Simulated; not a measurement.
# La3In (Pm-3m): electron–phonon coupling and resistivity, part 2 of 3

Aim: how strongly do electrons couple to phonons in La3In (Pm-3m), and what resistivity does that give?

DFT PBEsol, scalar-relativistic, plane waves, PAW.

So far. Step 3 (Relaxing cell and atoms): The largest force is now zero by symmetry and the largest stress component 0.018 GPa, small enough for phonons. The relaxed cell has a = 4.964 Å (conventional setting).

### Step 4. Phonons: q 2×2×2, k 4×4×4

Couplings are defined for a stable lattice alone, so phonons come first.

input.yaml

```yaml
crystal:
  lattice:
    - [4.9643697592, 0.0, 0.0]
    - [0.0, 4.9643697592, 0.0]
    - [0.0, 0.0, 4.9643697592]
  atoms:
    - { symbol: La, position: [0.0, 0.5, 0.5] }
    - { symbol: La, position: [0.5, 0.0, 0.5] }
    - { symbol: La, position: [0.5, 0.5, 0.0] }
    - { symbol: In, position: [0.0, 0.0, 0.0] }
kpoints:
  mp_grid: { grid: [4, 4, 4] }
hamiltonian:
  xc: pbesol
scf:
  occupations: { method: methfessel_paxton, width: 0.2 }
output:
  eigenvalues: true
phonons:
  method: dfpt
  qmesh: [2, 2, 2]
  temperatures: { t_max: 1000, t_step: 50 }
  qpath:
    path:
      - [[0.0, 0.0, 0.0], [0.0, 0.5, 0.0], [0.5, 0.5, 0.0], [0.0, 0.0, 0.0], [0.5, 0.5, 0.5], [0.0, 0.5, 0.0]]
      - [[0.5, 0.5, 0.5], [0.5, 0.5, 0.0]]
    npoints: 10
```

Command:

```sh
> dft run input.yaml --threads 8 --pin off --max-ram 16384MiB --backend cpu --events-out ev --progress --plain --runs-dir out
```

Numbers of over 12 decimals in the logs are rounded to 6 here.

What it wrote:

```text
[...]
Crystal: 4 atoms, lattice volume = 122.347 Å³
Basis set: ecut = 420 eV, 2373 PW (Γ), exchange–correlation on 72×72×72 points (8 copies of the dense FFT grid, shifted against one another)
Bands: 28, of which v1, the nominal top of the filled ones, is band 23 counted from 1 (22 counted from 0)
Symmetry: 48 space group operations
k-points: 10 of 64
[...]
SCF iter   1: F=—  HF=-24010.498471 eV  |F-HF|=—  |Δ(HF+E_count)|=         —  Δρ=4.13e-3  dr2=3.56e-2  ethr=1.77e-3  ⟨swp⟩=4.8  Hψ=1243  notcnv=0
[...]
SCF iter  10: F=-24010.489119 eV  HF=-24010.489119 eV  |F-HF|=3.64e-12  |Δ(HF+E_count)|=  7.28e-12  S|Δr|=    0.00e0  Δρ=1.54e-8  dr2=2.73e-13  ethr=1.00e-12  ⟨swp⟩=7.3  Hψ=1504  notcnv=0
SCF 1 converged in 10 iterations: F = -24010.489119 eV  dr2 = 2.73e-13
[...]
SCF iter   1: F=—  HF=-24010.489117 eV  |F-HF|=—  |Δ(HF+E_count)|=         —  Δρ=2.81e-7  dr2=1.42e-10  ethr=8.54e-8  ⟨swp⟩=4.7  Hψ=2148  notcnv=0
eigensolver tolerance schedule: the retry pair's looser diagonalisation over-reported the residual by 277704.98 of it (diagonalisation noise at an unbounded share of the residual, at the tolerance the schedule requests for it); recorded, not acted on — ethr = c·dr2/N_el stays at c = 1.0e-1
[...]
SCF iter   2: F=—  HF=-24010.489119 eV  |F-HF|=—  |Δ(HF+E_count)|=   2.32e-6  S|Δr|=    0.00e0  Δρ=1.43e-7  dr2=4.01e-11  ethr=1.00e-12  ⟨swp⟩=4.1  Hψ=909  notcnv=0
[...]
SCF iter   4: F=-24010.489119 eV  HF=-24010.489119 eV  |F-HF|=1.46e-11  |Δ(HF+E_count)|=  7.28e-12  S|Δr|=    0.00e0  Δρ=4.97e-8  dr2=4.59e-12  ethr=1.00e-12  ⟨swp⟩=2.8  Hψ=578  notcnv=0
SCF 2 converged in 4 iterations: F = -24010.489119 eV  dr2 = 4.59e-12
phonons: the bands overlap, so this run is a metal and interpolates without the dipole-dipole term. If the crystal is really an insulator or semiconductor, its LO-TO splitting is missing
NSCF: frozen V_eff on 10 k-points
WARN: eigensolver did not converge in 4 slots of this pass, the one above among them; of largest residual over every band (k=6): 1 band(s) unlocked (lowest unlocked band 27, counted from 0; max residual 7.21e-3 eV among the unlocked bands, 7.21e-3 eV over every band); of lowest unlocked band (k=3): band 27
[...]
DFPT response loops at q = (0, 0, 0) (fractional): preconditioner auto → Kerker (q_TF=auto, 2.318 Å⁻¹) (partly filled bands, converged f_vac=0.000); β = 1.00, the filter's whole step (`scf.mixing.beta` (0.50) is not read by the response loops under this deck's `scf.mixing.preconditioner`; to damp them name `kerker` or `kerker_dos`, under which they read `scf.mixing.beta`, and type it under 1.00, their step now; both keys bind the ground state too); Broyden in place of MSR1
[...]
SCF converged after 10 iterations
Stability not checked: this state was not tested for a lower state beside it, because cold or Methfessel-Paxton smearing, or corrected tetrahedra, fill the levels in a way that the test cannot read (fill_not_monotonic; see scf.lower_state_search)
Free energy (F): -24010.489119 eV
[...]
Internal energy: -24010.465059 eV  (E = F + TS)
E sigma→0 (E₀):  -24010.483104 eV
Entropy (-TS):   -0.024061 eV (-6.015 meV/atom)
Fermi energy:    12.132680 eV
[...]
--- Band table (eV; the first three rows and the last of 10) ---
  k-point 0: bands = [... 19 lower, 11.1946, 11.1946, 11.1946, 11.1970, 11.1970, 13.0224, 13.0224, 13.0224, ... 1 higher]
  k-point 1: bands = [... 19 lower, 10.5739, 11.3294, 11.3740, 11.3740, 11.8146, 12.9297, 12.9423, 12.9423, ... 1 higher]
  k-point 2: bands = [... 19 lower, 10.9045, 11.3934, 11.3934, 11.4983, 12.8172, 13.1990, 13.3107, 13.4418, ... 1 higher]
  k-point 9: bands = [... 19 lower, 11.0284, 11.0284, 12.5397, 12.5397, 12.5397, 13.4256, 13.6026, 13.6026, ... 1 higher]
--- Phonons (Γ-DFPT): 3 representative perturbations + reference (Σ response iterations 9) ---
  ASR residual: 4.082e-5 → 0.000e0 eV/Å²; symmetrization residual: 2.844e-5 eV/Å²
  ASR residual per site (eV/Å²): 6.21e-6 6.21e-6 6.21e-6 4.08e-5
  Γ frequencies (cm⁻¹): 0.00 0.00 0.00 20.94 20.94 20.94 83.56 83.56 83.56 107.10 107.10 107.10
--- Phonons (arbitrary-q DFPT): 4 irreducible q on the 2×2×2 mesh ---
  q = [0.0000, 0.0000, 0.0000] (star 1, of the zone-centre solve; hermiticity 1.62e-5, symmetrization 8.55e-12): -0.00 -0.00 -0.00 20.94 20.94 20.94 83.56 83.56 83.56 107.10 107.10 107.10
  q = [0.0000, 0.0000, -0.5000] (star 3, 7 solved perturbations in 171 linear systems a pass and spin channel, the states on 27 of 64 k-point pairs; hermiticity 9.79e-6, symmetrization 1.49e-11): -57.39 28.55 28.55 45.17 45.17 47.67 61.35 61.35 87.56 91.84 96.00 96.00
[...]
sum rule: each row above includes the acoustic sum rule's correction from the zone centre's row sums; it moved no ω² by more than (0.31 cm⁻¹)²
  mesh force constants: q→R imaginary residual 1.46e-17; ASR residual 4.082e-5 → 0.000e0 eV/Å²; symmetrization residual 2.665e-15 eV/Å²
  interpolated dispersion: 62 rows × 12 modes
  density of states and harmonic sums: on the 14×14×14 q-mesh, interpolated from the force constants of a 2×2×2 supercell (no non-analytic term)
  largest difference from the sums on the solved wave vectors: F 5.97e-2 eV, S 8.18e-5 and C_V 2.29e-5 eV/K
  zero-point energy: 0.043259 eV/cell   skipped modes (ω ≤ 0): 175, of them read as no rigid motion or as one in doubt: 172 (1.493e0 modes/cell left out, lowest -57.39 cm⁻¹)   left out of the sums: 1.25e-1 of the cell's modes: C_V's classical limit lies that fraction below 3 k_B per atom; for a crystal, a wire or a layer, F and S can be off by more, and a phonons.interpolated_qmesh denser along its periods is the remedy for the sampling
```

Elapsed: 35 s, on 8 threads of Arm Neoverse V2, shared host; peak memory 0.91 GiB; 4 min of CPU time.

Reading the cycles: dr2 is the Hartree energy of the density residual (eV), the measure of convergence; HF is the Harris–Foulkes estimate of the energy, which meets the free energy F at convergence.

Numbers from this step:

* share of imaginary modes in the plain interpolation between solved wavevectors: 0.1232
* highest frequency, solved or plainly interpolated: 107.1 cm⁻¹

Solved on the 2×2×2 mesh alone; all other wavevectors are interpolated. The phonon branches at the labelled points (cm⁻¹):

```tsv
point	branch 1	branch 2	branch 3	branch 4	branch 9	branch 10	branch 11	branch 12
Γ	0	0	0	21	84	107	107	107
halfway	20	20	21	37	74	98	98	102
X	-57	28	28	45	88	92	96	96
halfway	-51	-18	39	42	74	96	97	100
M	-48	-32	47	47	73	94	101	101
halfway	-12	19	39	42	75	93	97	102
Γ	0	0	0	21	84	107	107	107
halfway	-25	-25	45	52	79	89	99	99
R	-57	-57	42	42	94	94	94	102
halfway	-50	-38	47	54	76	93	97	97
X	-57	28	28	45	88	92	96	96
jump to R	-57	-57	42	42	94	94	94	102
halfway	-52	-48	47	47	82	90	97	97
M	-48	-32	47	47	73	94	101	101
```

Lowest modes at the softest wavevector of the mesh. Modes at q = (0.000, 0.500, 0.000), with each element's share of the kinetic energy (negative means imaginary):

```tsv
mode	frequency (cm⁻¹)	La %	In %
1	-57.4	95	5
2	28.5	100	0
3	28.5	100	0
4	45.2	77	23
5	45.2	77	23
6	47.7	100	0
```

Displacements in mode 1 (-57.4 cm⁻¹), the largest set to 1, in the home cell:
```
La1  0.00  0.00  0.00
La2  0.00  1.00  0.00
La3  0.00  0.00  0.00
In4  0.00 -0.26  0.00
```

Displacements in mode 2 (28.5 cm⁻¹), the largest set to 1, in the home cell:
```
La1  0.06  0.00 -0.14
La2  0.00  0.00  0.00
La3 -0.01  0.00  1.00
In4  0.00  0.00  0.00
```

Among the solved wavevectors the lowest mode, translations apart, is -57.4 cm⁻¹, imaginary.

### Step 5. Lattice stability: q 2×2×2, k 4×4×4

The next rung's rule gives the same meshes for this cell, so the phonon run is repeated as it was and tests nothing new.

input.yaml is that of step 4.

What it wrote:

```text
[...]
Crystal: 4 atoms, lattice volume = 122.347 Å³
Basis set: ecut = 420 eV, 2373 PW (Γ), exchange–correlation on 72×72×72 points (8 copies of the dense FFT grid, shifted against one another)
Bands: 28, of which v1, the nominal top of the filled ones, is band 23 counted from 1 (22 counted from 0)
Symmetry: 48 space group operations
k-points: 10 of 64
[...]
SCF iter   1: F=—  HF=-24010.498471 eV  |F-HF|=—  |Δ(HF+E_count)|=         —  Δρ=4.13e-3  dr2=3.56e-2  ethr=1.77e-3  ⟨swp⟩=4.8  Hψ=1243  notcnv=0
[...]
SCF iter  10: F=-24010.489119 eV  HF=-24010.489119 eV  |F-HF|=3.64e-12  |Δ(HF+E_count)|=  7.28e-12  S|Δr|=    0.00e0  Δρ=1.54e-8  dr2=2.73e-13  ethr=1.00e-12  ⟨swp⟩=7.3  Hψ=1504  notcnv=0
SCF 1 converged in 10 iterations: F = -24010.489119 eV  dr2 = 2.73e-13
[...]
SCF iter   4: F=-24010.489119 eV  HF=-24010.489119 eV  |F-HF|=1.46e-11  |Δ(HF+E_count)|=  7.28e-12  S|Δr|=    0.00e0  Δρ=4.97e-8  dr2=4.59e-12  ethr=1.00e-12  ⟨swp⟩=2.8  Hψ=578  notcnv=0
SCF 2 converged in 4 iterations: F = -24010.489119 eV  dr2 = 4.59e-12
[...]
SCF converged after 10 iterations
[...]
Free energy (F): -24010.489119 eV
[...]
Internal energy: -24010.465059 eV  (E = F + TS)
E sigma→0 (E₀):  -24010.483104 eV
Entropy (-TS):   -0.024061 eV (-6.015 meV/atom)
Fermi energy:    12.132680 eV
[...]
--- Band table (eV; the first three rows and the last of 10) ---
  k-point 0: bands = [... 19 lower, 11.1946, 11.1946, 11.1946, 11.1970, 11.1970, 13.0224, 13.0224, 13.0224, ... 1 higher]
  k-point 1: bands = [... 19 lower, 10.5739, 11.3294, 11.3740, 11.3740, 11.8146, 12.9297, 12.9423, 12.9423, ... 1 higher]
  k-point 2: bands = [... 19 lower, 10.9045, 11.3934, 11.3934, 11.4983, 12.8172, 13.1990, 13.3107, 13.4418, ... 1 higher]
  k-point 9: bands = [... 19 lower, 11.0284, 11.0284, 12.5397, 12.5397, 12.5397, 13.4256, 13.6026, 13.6026, ... 1 higher]
[...]
ASR residual: 4.082e-5 → 0.000e0 eV/Å²; symmetrization residual: 2.844e-5 eV/Å²
  ASR residual per site (eV/Å²): 6.21e-6 6.21e-6 6.21e-6 4.08e-5
[...]
--- Phonons (arbitrary-q DFPT): 4 irreducible q on the 2×2×2 mesh ---
[...]
interpolated dispersion: 62 rows × 12 modes
[...]
```

It took 35 s on 8 threads; peak memory 0.91 GiB; 4 min of CPU time.

Solved on the 2×2×2 mesh alone; all other wavevectors are interpolated. Phonon branches along the path, in cm⁻¹:

(Unchanged from step 4.)

Lowest modes at the softest wavevector of the mesh. Modes at q = (0.000, 0.500, 0.000), with each element's share of the kinetic energy (negative means imaginary):

```tsv
mode	frequency (cm⁻¹)	La %	In %
1	-57.4	95	5
2	28.5	100	0
3	28.5	100	0
4	45.2	77	23
5	45.2	77	23
6	47.7	100	0
```

Among the solved wavevectors the lowest mode, translations apart, is -57.4 cm⁻¹, imaginary.

(Part 2 of 3 ends here.)

[Logs are printed without paths, hosts, clocks, repeated set-up lines and the standing remarks that a program may print on its own settings, such as how far it seeks lower states.]

[Hosts, paths, dates, database ids (printed as entryN), source tags and the programs' standing remarks are cut or masked in the printed files.]
